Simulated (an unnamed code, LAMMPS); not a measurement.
# Structural relaxation of aqueous NH4+ and triflate, 1.9 mol of salt per kg of water on h-BN, from a frame at 400 K (164 atoms), part 3 of 3

How does aqueous NH4+ and triflate, 1.9 mol of salt per kg of water on h-BN, from a frame at 400 K (164 atoms) relax, and what do bonds, charges and levels look like afterwards?

unnamed code; Kohn-Sham DFT, revPBE+D4, PAW (set soft_2), plane waves.

The cell: 32 B, 33 N, 32 O, 1 S, 1 C, 3 F and 62 H. The network of contacts between molecules at the start is that of the classical potential that made the cell. Sampling is at Γ alone, for a cell whose shortest periodic width is 9 Å.

So far. Step 4 (Relaxation): The relaxation changed the energy by -44.9 meV/atom, and atoms moved by 1.0 Å r.m.s., 3.1 Å at most.

### Step 6. Single point at the relaxed geometry

The electronic structure is read at the final geometry, in a run of its own.

File input.yaml:

```yaml
crystal:
  lattice:
    - [10.0, 0.0, 0.0]
    - [0.0, 8.66025, 0.0]
    - [0.0, 0.0, 18.56534]
  atoms:
    - { symbol: B, position: [0.98253, 0.02106, 0.01473] }
    - { symbol: "N", position: [0.10703, 0.1042, 0.01472] }
    - { symbol: B, position: [0.10722, 0.27134, 0.01446] }
    - { symbol: "N", position: [0.98197, 0.35421, 0.01394] }
    - { symbol: B, position: [0.98205, 0.52143, 0.01425] }
    - { symbol: "N", position: [0.10703, 0.6042, 0.01405] }
    - { symbol: B, position: [0.10733, 0.77099, 0.01443] }
    - { symbol: "N", position: [0.98202, 0.8543, 0.01382] }
    - { symbol: B, position: [0.23238, 0.0212, 0.01585] }
    - { symbol: "N", position: [0.35707, 0.10423, 0.01853] }
    - { symbol: B, position: [0.3572, 0.27117, 0.01797] }
    - { symbol: "N", position: [0.23206, 0.35412, 0.01547] }
    - { symbol: B, position: [0.23227, 0.5213, 0.01555] }
    - { symbol: "N", position: [0.35688, 0.60431, 0.01745] }
    - { symbol: B, position: [0.35699, 0.77086, 0.01667] }
    - { symbol: "N", position: [0.23203, 0.85425, 0.01538] }
    - { symbol: B, position: [0.4817, 0.02104, 0.01856] }
    - { symbol: "N", position: [0.60696, 0.10406, 0.01843] }
    - { symbol: B, position: [0.60662, 0.27136, 0.01845] }
    - { symbol: "N", position: [0.48198, 0.35401, 0.01918] }
    - { symbol: B, position: [0.48206, 0.52131, 0.01723] }
    - { symbol: "N", position: [0.60714, 0.60437, 0.01941] }
    - { symbol: B, position: [0.60675, 0.77068, 0.01804] }
    - { symbol: "N", position: [0.48195, 0.85418, 0.0174] }
    - { symbol: B, position: [0.73133, 0.02083, 0.01741] }
    - { symbol: "N", position: [0.85675, 0.10424, 0.01343] }
    - { symbol: B, position: [0.85681, 0.27207, 0.015] }
    - { symbol: "N", position: [0.73184, 0.3543, 0.01621] }
    - { symbol: B, position: [0.73162, 0.52161, 0.01702] }
    - { symbol: "N", position: [0.85696, 0.60432, 0.01484] }
    - { symbol: B, position: [0.85693, 0.77104, 0.0153] }
    - { symbol: "N", position: [0.73197, 0.85421, 0.01659] }
    [... 126 atom lines left out ...]
    - { symbol: O, position: [0.51934, 0.17831, 0.84556] }
    - { symbol: H, position: [0.43793, 0.11706, 0.85494] }
    - { symbol: H, position: [0.59207, 0.10485, 0.84932] }
    - { symbol: O, position: [0.10151, 0.18265, 0.34013] }
    - { symbol: H, position: [0.01223, 0.21001, 0.36041] }
    - { symbol: H, position: [0.10418, 0.2353, 0.29372] }
kpoints:
  mp_grid: { grid: [1, 1, 1] }
hamiltonian:
  xc: revpbe
  dispersion: d4
scf:
  occupations: { method: fixed }
output:
  forces: true
  stress: true
  populations: true
  dos:
    method: { smearing: { sigma: 0.1 } }
    de: 0.1
    projected:
      site_lists:
        B: [B]
        C: [C]
        F: [F]
        H: [H]
        "N": ["N"]
        solid: [0, 1, 2, 3, 4, 5, 6, 7, 8, 9, 10, 11, 12, 13, 14, 15, 16, 17, 18, 19, 20, 21, 22, 23, 24, 25, 26, 27, 28, 29, 30, 31, 32, 33, 34, 35, 36, 37, 38, 39, 40, 41, 42, 43, 44, 45, 46, 47, 48, 49, 50, 51, 52, 53, 54, 55, 56, 57, 58, 59, 60, 61, 62, 63]
  eigenvalues: true
  write_density: true
  write_potential: true
  volumetric_format: npy
```

Started as:

```console
$ dft run input.yaml --threads 4 --pin off --max-ram 8192MiB --backend cpu --events-out ev --progress --plain --runs-dir out
```

Numbers of over 12 decimals in the logs are rounded to 6 here.

The program printed:

```text
[...]
Crystal: 164 atoms, lattice volume = 1607.805 Å³
Basis set: ecut = 420 eV, 31431 PW (Γ), exchange–correlation on 144×120×250 points (8 copies of the dense FFT grid, shifted against one another)
Bands: 437, of which v1, the nominal top of the filled ones, is band 273 counted from 1 (272 counted from 0)
Symmetry: 1 space group operations
[...]
k-points: 1
[...]
SCF iter   1: F=—  HF=-40618.432041 eV  |F-HF|=—  |Δ(HF+E_count)|=         —  Δρ=4.18e-3  dr2=3.49e-1  ethr=1.77e-3  ⟨swp⟩=5.0  Hψ=1653  notcnv=0  defer=159
[...]
SCF iter  10: F=-40618.296107 eV  HF=-40618.296107 eV  |F-HF|=6.69e-10  |Δ(HF+E_count)|=   8.58e-8  Δρ=1.24e-6  dr2=2.37e-8  ethr=1.83e-11  ⟨swp⟩=24.0  Hψ=4654  notcnv=0
SCF 1 converged in 10 iterations: F = -40618.296107 eV  dr2 = 2.37e-8
[...]
WARN: The input density's exchange-correlation potential varies sharply where the density is thin. Do not read a vacuum level from v_tot or v_xc, or from such a field of the output density. On a cell that repeats whose density bears no net charge and no dipole along the vacuum's axis use v_es (v_loc + v_h of the components); [...]
SCF converged after 10 iterations
Free energy (F): -40618.296107 eV
[...]
Internal energy: -40618.296107 eV  (E = F + TS)
E sigma→0 (E₀):  -40618.296107 eV
Fermi energy:    0.840168 eV
[...]
--- Forces (eV/Å), atoms counted from 1 ---
  atom   1  B      0.00322015    -0.00055718    -0.00083238
  atom   2  N     -0.00059614     0.00318087    -0.00018970
  atom   3  B      0.00071355    -0.00342215    -0.00049399
  atom   4  N     -0.00187888    -0.00352698    -0.00171986
  atom   5  B      0.00414017     0.00305547     0.00024972
  atom   6  N     -0.00187514    -0.00188047    -0.00238129
  atom   7  B      0.00328843     0.00206018     0.00154669
  atom   8  N     -0.00106676    -0.00192117     0.00030282
  atom   9  B     -0.00022504    -0.00033413    -0.00130880
  atom  10  N      0.00480235     0.00053082     0.00186094
  atom  11  B     -0.00004983    -0.00210246    -0.00047176
  atom  12  N      0.00001956     0.00132183    -0.00013691
  atom  13  B      0.00233598     0.00056682     0.00057498
  atom  14  N     -0.00398703     0.00280616     0.00280079
[...]
atom 163  H     -0.00316640     0.00349492    -0.00334353
  atom 164  H     -0.00425133     0.00187890     0.00110851
  max |Σ_I F_I| component: 1.21e-4 eV/Å
--- Stress (GPa, compression-positive) ---
        1.284740      -0.088514       0.013590
       -0.088514       1.556007       0.026168
        0.013590       0.026168       0.061593
  P = ⅓ Tr σ = 0.9674 GPa (9.674 kbar)
--- Band table (eV) ---
[...]
--- Löwdin populations: 164 sites ---
  site symbol       q [e]
     0      B      2.6129
     1      N      5.3532
     2      B      2.5928
[...]
163      H      0.6044
  spilling = 0.009983 (of n_electrons = 546.000000)
```

Elapsed: 20 s, on 4 threads of Intel Xeon 6975P-C (Granite Rapids), shared host; peak memory 2.4 GiB; 75 s of CPU time.

The program notes that the exchange-correlation potential is rough where the density is thin.

The run gave:

- free energy: -40618.2961 eV
- free energy per atom: -247.6725 eV/atom
- SCF cycles: 10
- pressure: 0.9674 GPa
- r.m.s. force component: 0.00504 eV/Å
- longest force: 0.0442 eV/Å
- Fermi energy: 0.8402 eV
- gap (highest filled to lowest empty level): 4.468 eV
- spilling of the projection: 0.009983

Löwdin charges by element and coordination (they lack the spilled electrons, 0.033 e an atom on average):

| element | coordination | atoms | mean charge (e) | spread | least | most |
| --- | --- | --- | --- | --- | --- | --- |
| B | all | 32 | 0.408 | 0.0106 | 0.378 | 0.427 |
| C | all | 1 | 0.679 | 0 | 0.679 | 0.679 |
| F | all | 3 | -0.208 | 0.0026 | -0.212 | -0.205 |
| H | all | 62 | 0.388 | 0.0139 | 0.338 | 0.407 |
| N | all | 33 | -0.355 | 0.032 | -0.532 | -0.340 |
| N | 3 | 32 | -0.349 | 0.006 | -0.365 | -0.340 |
| N | 4 | 1 | -0.532 | 0 | -0.532 | -0.532 |
| O | all | 32 | -0.697 | 0.0218 | -0.753 | -0.665 |
| O | 1 | 3 | -0.745 | 0.0056 | -0.753 | -0.739 |
| O | 2 | 29 | -0.692 | 0.0158 | -0.723 | -0.665 |
| S | all | 1 | 2.27 | 0 | 2.27 | 2.27 |

By region:

| region | atoms | mean length of the force (eV/Å) |
| --- | --- | --- |
| solid | 64 | 0.004 |
| liquid | 100 | 0.008 |

Density of states as counts of states in windows of 1 eV (from the Fermi level), total and the larger projections:

| from (eV) | to (eV) | total | solid | N p | B p | H s | B s | N s |
| --- | --- | --- | --- | --- | --- | --- | --- | --- |
| -18 | -17 | 7.9 | 5.9 | 0.1 | 0.5 | 0.7 | 2.2 | 4.3 |
| -17 | -16 | 15.2 | 15.1 | 0.7 | 3.6 | 0.0 | 3.2 | 7.6 |
| -16 | -15 | 14.9 | 14.7 | 0.7 | 4.5 | 0.0 | 2.0 | 7.5 |
| -15 | -14 | 25.4 | 25.2 | 0.3 | 9.5 | 0.0 | 1.0 | 14.4 |
| -14 | -13 | 2.4 | 2.4 | 0.0 | 1.0 | 0.0 | 0.0 | 1.4 |
| -13 | -12 | 2.0 | 0.0 | 0.0 | 0.0 | 0.0 | 0.0 | 0.0 |
| -12 | -11 | 0.0 | 0.0 | 0.0 | 0.0 | 0.0 | 0.0 | 0.0 |
| -11 | -10 | 2.0 | 0.0 | 0.0 | 0.0 | 0.0 | 0.0 | 0.0 |
| -10 | -9 | 7.4 | 3.4 | 2.4 | 0.3 | 0.0 | 0.8 | 0.0 |
| -9 | -8 | 17.4 | 15.0 | 10.0 | 2.3 | 0.2 | 2.6 | 0.1 |
| -8 | -7 | 44.2 | 9.5 | 6.9 | 2.2 | 9.7 | 1.0 | 0.4 |
| -7 | -6 | 58.5 | 25.3 | 19.2 | 4.3 | 8.5 | 3.4 | 1.1 |
| -6 | -5 | 19.8 | 12.9 | 8.3 | 2.8 | 0.1 | 1.5 | 0.3 |
| -5 | -4 | 63.2 | 37.0 | 24.0 | 11.0 | 2.0 | 1.5 | 0.6 |
| -4 | -3 | 60.4 | 28.0 | 18.7 | 8.8 | 1.6 | 0.5 | 0.2 |
| -3 | -2 | 34.4 | 17.1 | 12.0 | 5.0 | 0.3 | 0.3 | 0.0 |
| -2 | -1 | 75.7 | 24.1 | 18.8 | 5.4 | 0.2 | 0.0 | 0.0 |
| -1 | 0 | 22.9 | 16.2 | 14.5 | 1.8 | 0.0 | 0.0 | 0.0 |
| 0 | 1 | 2.2 | 2.2 | 2.1 | 0.1 | 0.0 | 0.0 | 0.0 |
| 1 | 4 | 0.0 | 0.0 | 0.0 | 0.0 | 0.0 | 0.0 | 0.0 |
| 4 | 5 | 13.4 | 10.1 | 1.0 | 8.9 | 1.7 | 0.1 | 0.1 |

With fixed occupations the program's Fermi level is the highest filled level; weight inside the gap is the broadening of levels at its edges.

Between -26 and -18 eV lie 68 more states.

Not all projections were asked for or kept, so they needn't add up to the total.

The levels nearest the highest filled one (over half full), pooled over k-points and spins:

| level less the highest filled one (eV) | occupation |
| --- | --- |
| -0.532 | 2 |
| -0.457 | 2 |
| -0.396 | 2 |
| -0.378 | 2 |
| -0.0228 | 2 |
| 0 | 2 |
| 4.47 | 0 |
| 4.49 | 0 |
| 4.50 | 0 |
| 4.62 | 0 |
| 4.67 | 0 |
| 4.76 | 0 |

Planar average of the electrostatic potential energy along the normal, with the Fermi level as zero, after a running mean with a triangular window 4 Å wide at its base:

| height (Å) | potential energy (eV) |
| --- | --- |
| 0.0 | -5.75 |
| 0.6 | -5.92 |
| 1.0 | -4.16 |
| 1.6 | -2.81 |
| 2.1 | -2.96 |
| 2.7 | -4.76 |
| 3.1 | -6.42 |
| 3.7 | -5.55 |
| 4.2 | -3.07 |
| 4.8 | 0.32 |
| 5.2 | 2.20 |
| 5.8 | 2.70 |
| 6.4 | 2.01 |
| 6.8 | 1.76 |
| 7.4 | 1.89 |
| 7.9 | 2.14 |
| 8.5 | 2.20 |
| 8.9 | 1.98 |
| 9.5 | 1.58 |
| 10.0 | 1.42 |
| 10.5 | 1.58 |
| 11.0 | 1.90 |
| 11.6 | 2.33 |
| 12.0 | 2.55 |
| 12.6 | 2.64 |
| 13.2 | 2.49 |
| 13.7 | 2.26 |
| 14.3 | 1.87 |
| 14.7 | 1.68 |
| 15.3 | 1.78 |
| 15.7 | 2.18 |
| 16.3 | 2.97 |
| 16.8 | 2.90 |
| 17.4 | 0.78 |
| 17.8 | -1.69 |
| 18.4 | -5.10 |

Valence density in the cb plane at fractional x = 0.498, with atoms of B and N and C and F and O and H within 0.2 Å of it. It is the smooth field of the valence electrons, not physical close to the nuclei.

Values in units of 1e0 e/Å³, 11 rows by 16 columns, each cell a mean:
```
1.2 0.1 0.9 0.8 0.0 0.0 0.0 1.0 0.3 0.0 0.0 0.3 0.2 0.0 0.0 0.3
2.7 0.2 0.1 0.1 0.0 0.0 0.0 0.0 0.0 0.0 0.0 0.5 0.3 0.0 0.0 0.5
0.8 0.1 0.4 0.3 0.0 0.2 0.0 0.2 0.2 0.2 0.1 0.1 0.1 0.0 0.0 0.2
0.2 0.1 0.4 0.4 0.1 0.4 0.1 0.9 1.2 4.0 1.3 0.0 0.0 0.0 0.0 0.1
0.6 0.1 1.2 0.9 0.1 0.2 0.0 0.2 1.3 1.9 0.5 0.0 0.0 0.8 0.9 0.2
0.7 0.1 1.7 1.3 0.1 0.5 0.1 0.1 3.1 0.8 0.0 0.1 0.1 2.2 2.8 0.2
2.2 0.2 0.3 0.3 0.1 0.6 0.1 0.1 3.5 0.8 0.1 1.1 0.1 0.5 0.7 0.4
2.0 0.2 0.2 0.2 0.0 0.2 0.1 0.0 0.1 0.0 0.2 1.6 0.3 0.2 0.1 0.4
0.2 0.1 0.4 0.4 0.0 0.0 0.0 0.0 0.0 0.0 0.0 0.2 0.2 2.9 0.4 0.1
0.4 0.1 0.6 0.5 0.0 0.0 0.0 0.7 0.2 0.0 0.0 0.0 0.1 2.2 0.4 0.1
0.6 0.1 1.7 1.5 0.0 0.0 0.1 4.0 1.3 0.0 0.0 0.0 0.0 0.1 0.0 0.2
```
Columns run along c (18.6 Å), rows up along b (8.7 Å). Atoms in or near the plane, at fractional coordinates: B at (0.02, 0.02), N at (0.02, 0.35), B at (0.02, 0.52), N at (0.02, 0.85), B at (0.18, 0.18), N at (0.18, 0.51), B at (0.18, 0.68), N at (0.18, 0.01), C at (0.54, 0.59), F at (0.54, 0.44), O at (0.87, 0.50), H at (0.87, 0.39), O at (0.48, 0.03).

Electrostatic potential energy in the cb plane at fractional x = 0.498, with atoms of B and N and C and F and O and H within 0.2 Å of it. With pseudopotentials it is smooth inside the atoms' cores, unlike the true potential.

Values in eV, 11 rows by 16 columns, each cell a mean:
```
-18   5  -7  -5   7   7   7  -5   2   7   7   6   6   6   6   2
-36   5   4   4   7   7   7   6   6   7   7   4   5   7   7   0
 -4   5  -5  -3   6   7   7   6   4   4   6   7   7   7   7   5
  3   5 -23 -18   6   5   7  -4 -18 -28  -5   7   7   7   7   6
-19   4 -11  -7   6   2   6   3 -33 -24   2   6   6  -2  -1   2
-30   4 -19 -14   6  -7   6   5 -24  -4   7   6   6 -16 -18  -1
-26   5   2   3   7  -2   3   6 -19   0   7  -4   6  -4  -9   2
-24   5   3   3   7  -3   2   6   6   7   7 -13   0   4   4   3
  3   5 -17 -14   6   6   6   6   7   6   6   5   3 -22   3   6
 -2   5 -13 -10   6   7   6  -2   5   6   7   7   6 -19   3   4
-36   3 -19 -15   7   7   6 -30  -6   6   7   7   7   4   5  -2
```
Columns run along c (18.6 Å; values clipped at the 3rd and 97th percentile), rows up along b (8.7 Å). Atoms in or near the plane, at fractional coordinates: B at (0.02, 0.02), N at (0.02, 0.35), B at (0.02, 0.52), N at (0.02, 0.85), B at (0.18, 0.18), N at (0.18, 0.51), B at (0.18, 0.68), N at (0.18, 0.01), C at (0.54, 0.59), F at (0.54, 0.44), O at (0.87, 0.50), H at (0.87, 0.39), O at (0.48, 0.03).

Mean Löwdin charges: B +0.41, C +0.68, F -0.21, H +0.39, N -0.35, O -0.70 e (they miss 1.00 % of the electrons, so they add up to more than the cell's charge).

The surroundings of S66, the only S atom, nearest first, numbered as they follow in the input and with coordinates relative to it.

| atom | x | y | z | distance (Å) | bonds | Löwdin charge (e) |
| --- | --- | --- | --- | --- | --- | --- |
| S66 | 0.00 | 0.00 | 0.00 | 0.00 | 4 | 2.27 |
| O67 | -0.61 | -0.63 | 1.17 | 1.46 | 1 | -0.74 |
| O65 | -0.26 | -0.67 | -1.29 | 1.47 | 1 | -0.74 |
| O68 | -0.17 | 1.47 | -0.08 | 1.48 | 1 | -0.75 |
| C69 | 1.84 | -0.22 | 0.27 | 1.88 | 4 | 0.68 |
| F70 | 2.15 | -1.53 | 0.22 | 2.65 | 1 | -0.21 |
| F71 | 2.53 | 0.43 | -0.68 | 2.66 | 1 | -0.21 |
| F72 | 2.20 | 0.27 | 1.47 | 2.66 | 1 | -0.21 |

The column of bonds counts only the pairs H-N within 1.27 Å, H-O within 1.21 Å, N-B within 1.88 Å, O-S within 1.88 Å, F-C within 1.62 Å, C-S within 2.21 Å; other neighbours, such as metal atoms beside each other in a compound, aren't counted, and periodic images can show an atom twice.

### Step 7. Outcome

| Item | Value |
| --- | --- |
| energy change in the relaxation | -44.91 meV/atom |
| r.m.s. displacement | 1.01 Å |
| largest displacement | 3.091 Å |
| free energy per atom | -247.6725 eV/atom |
| pressure | 0.9674 GPa |
| r.m.s. force component | 0.00504 eV/Å |
| gap (highest filled to lowest empty level) | 4.468 eV |
| wall time of the 3 DFT runs | 14 min |

What this shows: Relaxation lowers the energy by 44.9 meV/atom and moves atoms by 1.0 Å r.m.s.; the r.m.s. force component goes from 0.54 to 0.0050 eV/Å, the pressure goes from -0.29 to 0.97 GPa, and the gap from 3.62 to 4.47 eV. By the final cutoffs no bond was broken or made. First to last step the energy falls by 7.365 eV; the largest move, 3.09 Å, is that of H154. The H-N bonds go from 1.026 Å (spread 0.017) to 1.042 Å (spread 0.007). With the cutoffs above, all B atoms have 3, all C atoms have 4, all F atoms have 1 and all H atoms have 1 bonded neighbour. The 29 water molecules hold 3.17 hydrogen bonds each to other water on average, with a mean O–O distance of 2.83 Å. The highest filled and lowest empty levels differ by 4.47 eV at Γ alone; the mesh holds the band edges only if they fold onto it, so the gap at this level can be narrower or closed, while semilocal functionals tend to narrow gaps against experiment.

What to keep in mind: The network of contacts between molecules at the start is that of the classical potential that made the cell; in DFT atoms moved by 1.0 Å r.m.s.

[Logs are printed without paths, hosts, clocks, repeated set-up lines and the standing remarks that a program may print on its own settings, such as how far it seeks lower states.]

[Hosts, paths, dates, database ids (printed as entryN), source tags and the programs' standing remarks are cut or masked in the printed files.]
